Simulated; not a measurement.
# Band gap of Sb (honeycomb multilayer) from density functionals to GW, part 2 of 2

Wanted: a ladder of band gaps for Sb (honeycomb multilayer), from density functionals to G0W0.

Density functionals, hybrids and G0W0, plane waves, PAW. Known limits of the many-body steps: finite bands, screening cutoff and k mesh; no spin-orbit coupling in G0W0; screening cutoff under 40 eV in some runs.

So far. Step 4 (HSE06 on the 3×3×1 mesh): Over mesh and listed points the gap is 1.082 eV, from k = (0.067, 0.067, 0.000) to k = (0.000, 0.333, 0.000). The least direct gap found is 1.572 eV, at k = (0.250, 0.000, 0.000). On the 3×3×1 mesh alone the same run gives 1.141 eV, so that mesh misses an edge of HSE06: 1.141 − 1.082 = +0.059 eV. HSE06 against PBE: 1.082 − 0.661 = +0.421 eV. The runs also differ in mesh (6×6×1 and 3×3×1), so how much of this comes from the functional alone is not known.

In doubt: masses and optical values from hybrid runs of this build are listed as unsure (step 6), which bears on the screening that GW takes from such a start.

### Step 6. G0W0@HSE06, 3×3×1 mesh, 391 empty bands, screening to 39 eV, PAW set soft_1 files

This step: G0W0 on HSE06, plane waves, PAW; PAW set soft_1.

File input.yaml:

```yaml
crystal:
  lattice:
    - [4.0788633379, 0.0, 0.0]
    - [-2.0394316689, 3.5323992692, 0.0]
    - [0.0, 0.0, 49.1]
  atoms:
    - { symbol: Sb, position: [0.3333333333, 0.6666666667, 0.4016049254] }
    - { symbol: Sb, position: [0.6666666667, 0.3333333333, 0.3681037913] }
    - { symbol: Sb, position: [0.6666666667, 0.3333333333, 0.5167586587] }
    - { symbol: Sb, position: [0.3333333333, 0.6666666667, 0.4832413413] }
    - { symbol: Sb, position: [0.3333333333, 0.6666666667, 0.6318962087] }
    - { symbol: Sb, position: [0.6666666667, 0.3333333333, 0.5983950746] }
  periodic: [true, true, false]
kpoints:
  mp_grid: { grid: [3, 3, 1] }
hamiltonian:
  xc: hse06
  pseudopotentials: { kind: paw, paw: { folder: soft_1 } }
scf:
  occupations: { method: fixed }
gw:
  n_empty_bands: 391
  ecut_chi: 39
  qp_bands: [v2, c2]
  qp_kpoints: band_edges
  screening: { model: contour_deformation }
```

On the command line:

```sh
> dft run input.yaml --threads 4 --pin off --max-ram 17510MiB --backend cpu --events-out ev --progress --plain --runs-dir out
```

Numbers of over 12 decimals in the logs are rounded to 6 here.

The program printed:

```text
[...]
Crystal: 6 atoms, lattice volume = 707.441 Å³
Basis set: ecut = 420 eV, 13773 PW (Γ)
Bands: 54, of which v1, the nominal top of the filled ones, is band 45 counted from 1 (44 counted from 0)
Symmetry: 12 space group operations
[...]
k-points: 3 of 9
[...]
SCF iter   7: F=-38905.753678 eV  HF=-38905.753702 eV  |F-HF|=2.46e-5  |Δ(HF+E_count)|=   9.53e-5  Δρ=6.41e-5  dr2=3.05e-5  ethr=3.57e-7  ⟨swp⟩=3.3  Hψ=389  notcnv=0
[...]
1    46     -3.6468    -7.0598    -2.9993   -10.1256  0.7705    -3.5802    -3.5803  root
     1    47     -3.2001    -7.1694    -3.1317   -10.4655  0.7617    -3.0351    -3.0357  root
     2    44     -6.6501   -14.2654     1.6190   -12.9747  0.7418    -6.3217    -6.3218  root
     2    45     -6.6501   -14.2654     1.6190   -12.9747  0.7418    -6.3217    -6.3218  root
     2    46     -3.4853    -6.3149    -3.0147    -9.3841  0.7667    -3.4308    -3.4309  root
     2    47     -3.1217    -6.5357    -3.0850    -9.7382  0.7580    -3.0038    -3.0041  root
[key lines of the parts left out:]
Free energy (F): -38931.293360 eV
Fermi energy:    -4.787606 eV
```

Elapsed: 9 min, on 4 threads of Arm Neoverse V1, shared host; peak memory 6.1 GiB.

This step gave:

| Quantity | Value |
| --- | --- |
| bands summed | 436 |
| plane waves in the screening matrix | 375 |
| G0W0 gap over the corrected points | 0.8085 eV |
| k of the valence top | 0, 0, 0 |
| k of the conduction bottom | 0, 0.3333, 0 |
| starting gap on the mesh | 1.141 eV |
| Z at the valence top | 0.7655 |
| Z at the conduction bottom | 0.7705 |
| least direct G0W0 gap over the corrected points | 1.541 eV |

Over all 3 irreducible mesh points the G0W0 gap is 0.809 eV, from k = Γ to k = (0.000, 0.333, 0.000). The HSE06 gap of this run on the mesh is 1.141 eV. The two states that bound the G0W0 gap lie that far apart at the start, so the correction of the gap is 0.809 − 1.141 = −0.332 eV. G0W0@HSE06 against G0W0@PBE with 886 bands: 0.809 − 0.604 = +0.205 eV. The runs also differ in empty bands (841 and 391) and screening cutoff (eV) (65.0 and 39), so how much of this comes from the start alone is not known.

### Step 7. Gap and time by level

Each gap is the least one over the points named; times are wall times on shared hosts, not benchmarks. A G0W0 time includes the run's own self-consistent start. Runs with listed points see these and the mesh alone, so an edge that moves elsewhere is missed. Rows marked * are further runs, not shown as steps, whose inputs differ from the G0W0 step on the same start in the columns given; solver thresholds can differ too.

| level | mesh | files, cutoff | bands summed, screening | points | gap (eV) | valence top | conduction bottom | least direct gap (eV) | time |
| --- | --- | --- | --- | --- | --- | --- | --- | --- | --- |
| PBE | 6×6×1 | soft_1 PAW, 420 eV | - | mesh and path | 0.661 | (0.067, 0.067, 0.000) | (0.000, 0.333, 0.000) | 1.100 | 11 s |
| PBE+SOC | 6×6×1 | soft_1 PAW, 420 eV | - | mesh and listed points | 0.525 | Γ | (0.000, 0.333, 0.000) | 1.062 | 72 s |
| HSE06 | 3×3×1 | soft_1 PAW, 420 eV | - | mesh and listed points | 1.082 | (0.067, 0.067, 0.000) | (0.000, 0.333, 0.000) | 1.572 | 2.8 min |
| G0W0@PBE* | 3×3×1 | soft_1 PAW, 420 eV | 391, 36 eV | all 3 irreducible mesh points | 0.498 | Γ | (0.000, 0.333, 0.000) | 1.228 | 49 s |
| G0W0@PBE | 3×3×1 | soft_1 PAW, 420 eV | 886, 65 eV | all 3 irreducible mesh points | 0.604 | Γ | (0.000, 0.333, 0.000) | 1.349 | 3.9 min |
| G0W0@HSE06 | 3×3×1 | soft_1 PAW, 420 eV | 436, 39 eV | all 3 irreducible mesh points | 0.809 | Γ | (0.000, 0.333, 0.000) | 1.541 | 9 min |

### Step 8. Summary of results

| Property | Result |
| --- | --- |
| PBE, over mesh and path | 0.661 eV |
| PBE+SOC, over mesh and listed points | 0.525 eV |
| HSE06, over mesh and listed points | 1.082 eV |
| G0W0@PBE (886 bands, 3×3×1), over all 3 irreducible mesh points | 0.604 eV |
| G0W0@HSE06, over all 3 irreducible mesh points | 0.809 eV |
| known limits | finite bands, screening cutoff and k mesh; no spin-orbit coupling in G0W0; screening cutoff under 40 eV in some runs |

In words: The rows run from 0.498 eV (G0W0@PBE (391 bands, 3×3×1)) to 1.082 eV (HSE06). They differ in mesh, bands and screening cutoff of G0W0 and the points over which the gap was sought as well as in level, so only pairs that share these are like for like. No two rows share mesh, files, cutoffs and edge points. G0W0@PBE (886 bands, 3×3×1) moves the gap of its own start on the mesh by 0.604 − 0.754 = −0.150 eV, between the same two levels. Over mesh and path, PBE puts the valence top at k = (0.067, 0.067, 0.000), where no G0W0 correction was computed. The G0W0 gap over the whole zone is therefore not known from this run; at its settings it can only be equal to or under the 0.604 eV found, and no correction is carried over from another point. For the start itself the gap is 0.661 eV over mesh and path and 0.754 eV on the mesh of the G0W0 run, in runs that differ in mesh (6×6×1 and 3×3×1). G0W0@HSE06 moves the gap of its own start on the mesh by 0.809 − 1.141 = −0.332 eV, between the same two levels. Over mesh and listed points, HSE06 puts the valence top at k = (0.067, 0.067, 0.000), where no G0W0 correction was computed. The G0W0 gap over the whole zone is therefore not known from this run; at its settings it can only be equal to or under the 0.809 eV found, and no correction is carried over from another point. For the start itself the gap is 1.082 eV over mesh and listed points and 1.141 eV on the mesh of the G0W0 run. What spin-orbit coupling does to the G0W0 levels was not computed, so no sum with the G0W0 gap is formed. For G0W0@PBE: from 391 bands and 36 eV to 886 bands and 65 eV the gap moves by 0.604 − 0.498 = +0.106 eV; bands and screening cutoff rise together, so their parts are not told apart. Two runs can't test a law of convergence, so the limit is not known. The other G0W0 rows are shown at one basis each (436 bands), so their distance from the limit is not known here. The G0W0 runs are scalar-relativistic. No pair of G0W0 runs that differ in the mesh alone is shown (3×3×1 is a supercell whose nearest images lie 12 Å apart), so the error from the mesh is not known here. G0W0 is shown with one set of atomic data (soft_1 PAW), so the error from the files is not known here. A screening cutoff under 40 eV is crude: G0W0@HSE06 with 436 bands at 39 eV and G0W0@PBE with 391 bands at 36 eV.

[Paths, hosts, dates, memory and timing lines, banners, echoed tables and standing remarks are left out of the program output.]

[Logs are printed without paths, hosts, clocks, repeated set-up lines and the standing remarks that a program may print on its own settings, such as how far it seeks lower states.]

[Runs of the session that timed out or met a known fault of the program may be left out.]

[Cells called generated may have been cut or substituted from an entry of the Crystallography Open Database or the Materials Project.]

[Hosts, paths, dates, database ids (printed as entryN), source tags and the programs' standing remarks are cut or masked in the printed files.]
